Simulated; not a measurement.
# How many bands does the GW gap of BiTeBr (2H monolayer (Janus)) need?, part 2 of 2

Wanted: a G0W0 gap for BiTeBr (2H monolayer (Janus)) that is converged in bands and cutoff, or an estimate of the limit.

G0W0 on PBE, plane waves, PAW. Known limits of the many-body steps: not at the basis limit; coarse mesh for a sheet; no spin-orbit coupling.

So far. Step 4 (636 empty bands, screening to 70 eV): Against the run with 6×6×1 mesh, 295 empty bands, screening to 42 eV, the gap moves by +0.09 eV.

## 5. 1168 empty bands, screening to 105 eV

input.yaml reads:

```yaml
crystal:
  lattice:
    - [4.2283714997, 0.0, 0.0]
    - [-2.1141857498, 3.6618771354, 0.0]
    - [0.0, 0.0, 30.9]
  atoms:
    - { symbol: Bi, position: [0.3333333333, 0.6666666667, 0.5025204869] }
    - { symbol: Te, position: [0.6666666667, 0.3333333333, 0.5623106309] }
    - { symbol: Br, position: [0.6666666667, 0.3333333333, 0.4376893691] }
  periodic: [true, true, false]
kpoints:
  mp_grid: { grid: [6, 6, 1] }
hamiltonian:
  xc: pbe
scf:
  occupations: { method: fixed }
gw:
  n_empty_bands: 1168
  ecut_chi: 105.0
  qp_bands: [v2, c2]
  qp_kpoints: band_edges
  screening: { model: contour_deformation }
```

Command:

```bash
dft run input.yaml --threads 8 --pin off --max-ram 13824MiB --backend cpu --events-out ev --progress --plain --runs-dir out
```

Numbers of over 12 decimals in the logs are rounded to 6 here.

The program printed:

```text
[...]
Crystal: 3 atoms, lattice volume = 478.449 Å³
Basis set: ecut = 420 eV, 9301 PW (Γ)
Bands: 23, of which v1, the nominal top of the filled ones, is band 19 counted from 1 (18 counted from 0)
Symmetry: 6 space group operations
[...]
k-points: 7 of 36 (time reversal used)
[...]
1    21     -3.4180   -10.1637    -3.3448   -13.8483  0.7245    -3.0741    -3.0782  root
[...]
6    18     -6.8787   -16.8791     1.6111   -14.5526  0.6994    -7.6169    -7.5941  root
     6    19     -6.7134   -17.3522     1.9489   -14.6422  0.6938    -7.5013    -7.4745  root
     6    20     -4.3892    -9.0938    -2.8656   -12.2113  0.7379    -4.1356    -4.1373  root
     6    21     -2.4793    -9.9892    -3.5690   -13.9203  0.7082    -2.1114    -2.1172  root
[key lines of the parts left out:]
SCF converged after 9 iterations
Free energy (F): -22160.831266 eV
Fermi energy:    -6.248097 eV
```

Run time: 24 min. Hardware: 8 threads of Arm Neoverse V2, shared host; peak memory 10 GiB.

This step gave:

```
bands summed                                 : 1187
plane waves in the screening matrix          : 1203
G0W0 gap on the mesh                         : 2.802 eV
k of the valence top                         : 0, 0, 0
k of the conduction bottom                   : 0.3333, 0.3333, 0
starting gap on the mesh                     : 1.859 eV
least direct G0W0 gap on the computed points : 3.222 eV
```

Against the run with 6×6×1 mesh, 636 empty bands, screening to 70 eV, the gap moves by +0.03 eV.

## 6. Changing the k mesh: 3×3×1 mesh, 295 empty bands, screening to 42 eV

Only the mesh changes. It samples the long-range screening, which converges on its own terms. Bands and cutoff differ from the step before, so it is read against an earlier run that matches them.

input.yaml, as its differences from that of step 5:

```diff
@@ -11,3 +11,3 @@
 kpoints:
-  mp_grid: { grid: [6, 6, 1] }
+  mp_grid: { grid: [3, 3, 1] }
 hamiltonian:
@@ -17,4 +17,4 @@
 gw:
-  n_empty_bands: 1168
-  ecut_chi: 105.0
+  n_empty_bands: 295
+  ecut_chi: 42.0
   qp_bands: [v2, c2]
```

The program printed:

```text
[...]
Crystal: 3 atoms, lattice volume = 478.449 Å³
Basis set: ecut = 420 eV, 9301 PW (Γ)
Bands: 23, of which v1, the nominal top of the filled ones, is band 19 counted from 1 (18 counted from 0)
Symmetry: 6 space group operations
[...]
k-points: 3 of 9 (time reversal used)
[...]
1    20     -4.1868    -9.1555    -2.8114   -12.4015  0.7347    -3.7460    -3.7522  root
     1    21     -3.0312   -10.2405    -3.1461   -14.0209  0.7116    -2.3754    -2.3969  root
     2    18     -6.8512   -16.7708     2.0150   -14.5246  0.6985    -7.0847    -7.0824  root
     2    19     -6.6887   -17.1860     2.3132   -14.6051  0.6949    -6.9594    -6.9564  root
     2    20     -4.3341    -9.0584    -2.7056   -12.1854  0.7310    -3.9070    -3.9127  root
     2    21     -2.4370   -10.0382    -3.2320   -13.8899  0.7159    -1.8006    -1.8173  root
[key lines of the parts left out:]
SCF converged after 8 iterations
Free energy (F): -22160.755121 eV
Fermi energy:    -6.178316 eV
```

Run time: 21 s. Hardware: 8 threads; peak memory 2.7 GiB.

This step gave:

* bands summed: 314
* plane waves in the screening matrix: 285
* G0W0 gap on the mesh: 2.462 eV
* k of the valence top: 0, 0, 0
* k of the conduction bottom: 0.3333, 0.3333, 0
* starting gap on the mesh: 1.844 eV
* least direct G0W0 gap on the computed points: 2.965 eV

Against the run with 6×6×1 mesh, 295 empty bands, screening to 42 eV, the gap moves by −0.22 eV.

## 7. Side by side

Times are wall times on 8 threads of Arm Neoverse V2, shared host, good to a factor of about two.

```tsv
mesh	files	frequency	bands summed	cutoff (eV)	start (eV)	G0W0 (eV)	time	host memory (GiB)
6×6×1	default PAW	contour deformation	123	21	1.859	2.597	16 s	2.1
6×6×1	default PAW	contour deformation	314	42	1.859	2.679	61 s	5.8
6×6×1	default PAW	contour deformation	655	70	1.859	2.768	4.7 min	11
6×6×1	default PAW	contour deformation	1187	105	1.859	2.802	24 min	10
3×3×1	default PAW	contour deformation	314	42	1.844	2.462	21 s	2.7
```

How the two edges are built up, in eV (the quasiparticle level is the starting level plus Σx plus Σc less Vxc):

```tsv
run	edge	start	Σx	Σc	Vxc	Z	QP
123 bands	valence top	-6.25	-16.09	1.72	-14.40	0.73	-6.22
123 bands	conduction bottom	-4.39	-9.09	-2.35	-12.21	0.75	-3.63
314 bands	valence top	-6.25	-16.09	1.43	-14.40	0.73	-6.51
314 bands	conduction bottom	-4.39	-9.09	-2.56	-12.21	0.74	-3.83
655 bands	valence top	-6.25	-16.09	1.17	-14.40	0.72	-6.77
655 bands	conduction bottom	-4.39	-9.09	-2.73	-12.21	0.74	-4.01
1187 bands	valence top	-6.25	-16.09	1.00	-14.40	0.72	-6.94
1187 bands	conduction bottom	-4.39	-9.09	-2.87	-12.21	0.74	-4.14
```

## 8. Summary of results

```yaml
123_bands_21_ev: 2.597 eV
314_bands_42_ev: 2.679 eV
655_bands_70_ev: 2.768 eV
1187_bands_105_ev: 2.802 eV
estimated_limit_in_bands_and_cutoff: 2.84 eV
mesh_and_start: 6×6×1, PBE
```

What this shows: A line in one over the bands through the two highest rungs gives 2.84 eV, +0.04 eV from the top rung; the pair below gives 2.85 eV, in fair agreement. The rungs stand 0.25 eV (123 bands), 0.16 eV (314 bands), 0.08 eV (655 bands) and 0.04 eV (1187 bands) from it. From 123 to 1187 bands the gap moves by +0.20 eV while the time grows 90-fold. Σc changes by −0.72 eV at the valence top and −0.51 eV at the conduction bottom, so the levels themselves move more than the gap between them. On the 3×3×1 mesh in place of 6×6×1 the gap differs by −0.22 eV, of which −0.01 eV is already in the start. The cheapest rung within 0.1 eV of this estimate is that with 655 bands (4.7 min). Where an edge is built on 6p states of lead, bismuth or thallium, scalar-relativistic gaps usually stand too wide, by a few tenths to over one eV. The mesh in the plane is coarse for a sheet; gap and any exciton binding can still move on denser ones. The many-body steps are scalar-relativistic: spin-orbit coupling is not in them.

[Paths, hosts, dates, memory and timing lines, banners, echoed tables and standing remarks are left out of the program output.]

[Logs are printed without paths, hosts, clocks, repeated set-up lines and the standing remarks that a program may print on its own settings, such as how far it seeks lower states.]

[Runs of the session that timed out or met a known fault of the program may be left out.]

[Cells called generated may have been cut or substituted from an entry of the Crystallography Open Database or the Materials Project.]

[Hosts, paths, dates, database ids (printed as entryN), source tags and the programs' standing remarks are cut or masked in the printed files.]
